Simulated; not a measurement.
# Calculated records

### Surface bands of Re(0001), 13 layers

The cell holds 13 atoms: 13 Re. Cell: a = 2.760 Å, b = 2.760 Å, c = 44.744 Å, α = 90.0°, β = 90.0°, γ = 60.0°. Vacuum lies along c.

| Item | Value |
| --- | --- |
| method | plane-wave DFT, PBE, built-in PAW (and 2 further levels or steps) |
| program | unnamed code |
| settings of one run | cutoff 420 eV, 18×18×1 k-mesh, Fermi-Dirac occupations, smearing width 0.05 eV, surface Re(0001), 13 layers, PAW set soft 2 |
| cost | 5 runs, 54 min in all on 4 threads of Arm Neoverse V1, shared host (the runs of this entry) |
| notes | The program’s warnings: xc potential rough in thin density. The in-plane lattice is held at a typed value, so part of the relaxation answers the strain against the functional’s own lattice constant. Image-potential states are missing at this level, since the potential falls off too fast in the vacuum. |
| work function | 4.96 eV |
| largest split over 2k that stays linear in k | 0 eV Å |
| surface-weighted level nearest the Fermi level at the zone centre | 0.652 eV |
| surface-weighted level nearest the Fermi level at K | -1.53 eV |

7 levels at the symmetry points, from 3 eV under the Fermi level to 1.8 eV over it, pass the bound for weight on the outer layers; the nearest lies at +0.65 eV at Γ. Levels are listed where the outer two layers of both faces together hold 0.3 more of the projected weight than an even spread would give them (0.9 at most); these levels are without spin-orbit coupling; free-electron-like surface states are only partly caught by such projections, and levels that are merely confined by the slab can pass too.

[Hosts, paths, dates, database ids (printed as entryN), source tags and the programs' standing remarks are cut or masked in the printed files.]

[Maps of the electrostatic potential energy from the program leave out the sawtooth potential of an applied field or a dipole correction, so their vacuum need not be flat; planar profiles and work functions include it.]
